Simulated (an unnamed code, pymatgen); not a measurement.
# Powder patterns of CaMg2H5 with pymatgen

Aim: the powder lines of CaMg2H5, from the structure by a short script. The structure is made up (other elements in a known structure type) and was relaxed with DFT (PBE) in that symmetry; it need not be stable.

Library: pymatgen 2026.9.24; kinematic powder X-ray diffraction, neutral independent atoms without anomalous dispersion, Lorentz-polarisation factor of an unpolarised beam without monochromator. For the neutron runs: kinematic powder neutron diffraction, constant wavelength, bound coherent scattering lengths of natural elements, Lorentz factor 1/(sin² θ cos θ), nuclear scattering alone.

## Run 1: Co Kα1 X-rays, λ = 1.78896 Å

File sample.cif:

```cif
data_sample
_cell_length_a 3.56725
_cell_length_b 3.56725
_cell_length_c 7.96604
_cell_angle_alpha 90.0000
_cell_angle_beta 90.0000
_cell_angle_gamma 90.0000
_space_group_name_H-M_alt 'P4/mmm'
_space_group_IT_number 123
loop_
_space_group_symop_operation_xyz
  'x,y,z'
  '-x,-y,-z'
  '-y,x,z'
  'y,-x,-z'
  '-x,-y,z'
  'x,y,-z'
  'y,-x,z'
  '-y,x,-z'
  'x,-y,-z'
  '-x,y,z'
  '-y,-x,-z'
  'y,x,z'
  '-x,y,-z'
  'x,-y,z'
  'y,x,-z'
  '-y,-x,z'
loop_
_atom_site_label
_atom_site_type_symbol
_atom_site_fract_x
_atom_site_fract_y
_atom_site_fract_z
_atom_site_occupancy
  Ca1 Ca 0.000000 0.000000 0.000000 1
  Mg1 Mg 0.500000 0.500000 0.71630 1
  H1 H 0.500000 0.000000 0.79657 1
  H2 H 0.500000 0.500000 0.000000 1
```

File run.py:

```python
from pymatgen.analysis.diffraction.xrd import XRDCalculator
from pymatgen.io.cif import CifParser

s = CifParser("sample.cif", occupancy_tolerance=1.01).parse_structures(primitive=False)[0]
print(s.composition.formula, "|", len(s), "sites | density %.3f g/cm^3" % s.density)
calc = XRDCalculator(wavelength="CoKa1", debye_waller_factors={"Ca": 1.01, "Mg": 1.12, "H": 1.17})
pat = calc.get_pattern(s, two_theta_range=(5, 90))
print("2theta      d       I   hkl x multiplicity")
for tt, d, i, hkls in zip(pat.x, pat.d_hkls, pat.y, pat.hkls):
    if i >= 1:
        print("%7.3f %7.4f %7.2f  " % (tt, d, i) + " ".join("(" + " ".join(map(str, h["hkl"])) + ")x%d" % h["multiplicity"] for h in hkls))
```

```console
$ python run.py
```

```text
Ca1 Mg2 H5 | 8 sites | density 1.535 g/cm^3
2theta      d       I   hkl x multiplicity
 12.894  7.9660   76.30  (0 0 1)x2
 29.044  3.5673    1.70  (1 0 0)x4
 31.893  3.2557   63.59  (1 0 1)x8
 39.341  2.6573  100.00  (1 0 2)x8
 39.371  2.6553   15.77  (0 0 3)x2
 41.539  2.5224   44.07  (1 1 0)x4
 43.674  2.4047    9.15  (1 1 1)x8
 53.378  1.9915    7.67  (0 0 4)x2
 58.564  1.8288   21.08  (1 1 3)x8
 60.198  1.7836   15.86  (2 0 0)x4
 61.850  1.7405    3.18  (2 0 1)x8
 69.755  1.5643   10.52  (2 1 1)x16
 69.816  1.5631   11.24  (1 1 4)x8
 74.313  1.4809   24.92  (2 1 2)x16
 74.332  1.4806    8.02  (2 0 3)x8
 75.887  1.4547   11.10  (1 0 5)x8
 84.633  1.3287    6.42  (2 0 4)x8
```

Run time: 0.97 s on 4 threads of Arm Neoverse V2 (shared host), peak memory 0.17 GiB.

17 lines are printed; the strongest is 102 at 39.34° (d = 2.657 Å).

## Run 2

File run.py:

```python
from pymatgen.analysis.diffraction.xrd import XRDCalculator
from pymatgen.core import Lattice, Structure

s = Structure.from_spacegroup(
    "P4/mmm", Lattice.tetragonal(3.56725, 7.96604),
    ["Ca", "Mg", "H", "H"],
    [[0, 0, 0],
     [0.5, 0.5, 0.7163],
     [0.5, 0, 0.79657],
     [0.5, 0.5, 0]], tol=1e-3)
print(s.composition.formula, "|", len(s), "sites | density %.3f g/cm^3" % s.density)
calc = XRDCalculator(wavelength="CuKa1", debye_waller_factors={"Ca": 40.0, "Mg": 40.0, "H": 40.0})
pat = calc.get_pattern(s, two_theta_range=(5, 80))
print("two_theta,d_spacing,intensity,reflections")
for tt, d, i, hkls in zip(pat.x, pat.d_hkls, pat.y, pat.hkls):
    if i < 0.1:
        continue
    print(f"{tt:.3f},{d:.4f},{i:.2f}," + " ".join("(" + " ".join(map(str, h["hkl"])) + ")x%d" % h["multiplicity"] for h in hkls))
```

```console
$ python run.py
```

```text
Ca1 Mg2 H5 | 8 sites | density 1.535 g/cm^3
two_theta,d_spacing,intensity,reflections
11.098,7.9660,100.00,(0 0 1)x2
22.301,3.9830,0.41,(0 0 2)x2
24.940,3.5673,0.68,(1 0 0)x4
27.371,3.2557,18.45,(1 0 1)x8
33.701,2.6573,11.73,(1 0 2)x8
33.726,2.6553,1.84,(0 0 3)x2
35.561,2.5224,3.83,(1 1 0)x4
37.364,2.4047,0.58,(1 1 1)x8
45.509,1.9915,0.11,(0 0 4)x2
49.820,1.8288,0.12,(1 1 3)x8
```

It took 0.97 s on 4 threads of Arm Neoverse V2, with other jobs on the host, peak memory 0.17 GiB.

What went wrong?

The fault: Debye-Waller factor far too large. B = 40 Å² means r.m.s. displacements of 0.71 Å, past melting; high-angle lines vanish. This output isn't the pattern of the compound under the conditions meant.

## Run 3: neutrons of λ = 2.0775 Å

POSCAR:

```
sample
1.0
    3.5672549600     0.0000000000     0.0000000000
    0.0000000000     3.5672549600     0.0000000000
    0.0000000000     0.0000000000     7.9660352100
Ca Mg H
1 2 5
Direct
0.00000000 0.00000000 0.00000000
0.50000000 0.50000000 0.71630000
0.50000000 0.50000000 0.28370000
0.50000000 0.00000000 0.79657000
0.50000000 0.00000000 0.20343000
0.00000000 0.50000000 0.79657000
0.00000000 0.50000000 0.20343000
0.50000000 0.50000000 0.00000000
```

Contents of run.py:

```python
from pymatgen.analysis.diffraction.neutron import NDCalculator
from pymatgen.core import Structure

s = Structure.from_file("POSCAR")
print(s.composition.formula, "|", len(s), "sites | density %.3f g/cm^3" % s.density)
calc = NDCalculator(wavelength=2.0775, debye_waller_factors={"Ca": 0.64, "Mg": 0.75, "H": 0.91})
pat = calc.get_pattern(s, two_theta_range=(10, 150))
rows = sorted(zip(pat.y, pat.x, pat.d_hkls, pat.hkls), key=lambda r: -r[0])[:25]
print("the strongest lines\n     I   2theta       d  hkl")
for i, tt, d, hkls in rows:
    print("%6.1f %8.3f %7.4f  " % (i, tt, d) + " ".join("(" + " ".join(map(str, h["hkl"])) + ")x%d" % h["multiplicity"] for h in hkls))
```

```console
$ python run.py
```

```text
Ca1 Mg2 H5 | 8 sites | density 1.535 g/cm^3
the strongest lines
     I   2theta       d  hkl
 100.0  146.291  1.0854  (3 1 2)x16
  96.0   46.021  2.6573  (1 0 2)x8
  92.5   48.637  2.5224  (1 1 0)x4
  84.8   58.345  2.1310  (1 1 2)x8
  68.4   89.080  1.4810  (2 1 2)x16
  67.3  134.094  1.1281  (3 1 0)x8
  61.2  134.274  1.1273  (2 1 5)x16
  49.0   37.211  3.2557  (1 0 1)x8
  45.4  121.905  1.1882  (2 0 5)x8
  36.2   89.106  1.4806  (2 0 3)x8
  32.9  131.508  1.1392  (2 2 3)x8
  31.8   91.132  1.4547  (1 0 5)x8
  31.2  131.474  1.1394  (3 0 2)x8
  25.5   46.057  2.6553  (0 0 3)x2
  25.5   83.219  1.5643  (2 1 1)x16
  21.6   83.297  1.5631  (1 1 4)x8
  19.8   14.985  7.9660  (0 0 1)x2
  15.1   81.383  1.5932  (0 0 5)x2
  14.4  131.785  1.1380  (0 0 7)x2
  11.8  113.193  1.2443  (1 0 6)x8
  10.2  124.074  1.1761  (3 0 1)x8
   3.9   73.282  1.7405  (2 0 1)x8
   3.6  100.914  1.3470  (1 1 5)x8
   2.5  112.997  1.2457  (2 2 1)x8
   2.2   69.221  1.8288  (1 1 3)x8
```

Time and hardware: 1.1 s on 4 threads of Arm Neoverse V2, with other jobs on the host, peak memory 0.17 GiB.

25 lines are printed; the strongest is 312 at 146.29° (d = 1.085 Å).

**Reading.** The cell of run 1 is tetragonal, P4/mmm. In the true structure no condition holds for general hkl: the lattice is primitive. The space group sets no further condition on zones or rows. Absences alone leave P4, P-4, P4/m, P422, P4mm, P-42m, P-4m2 and P4/mmm; intensities must choose among them.

[Logs are printed without paths, hosts, clocks, repeated set-up lines and the standing remarks that a program may print on its own settings, such as how far it seeks lower states.]

[A formula made up here can match a known compound.]
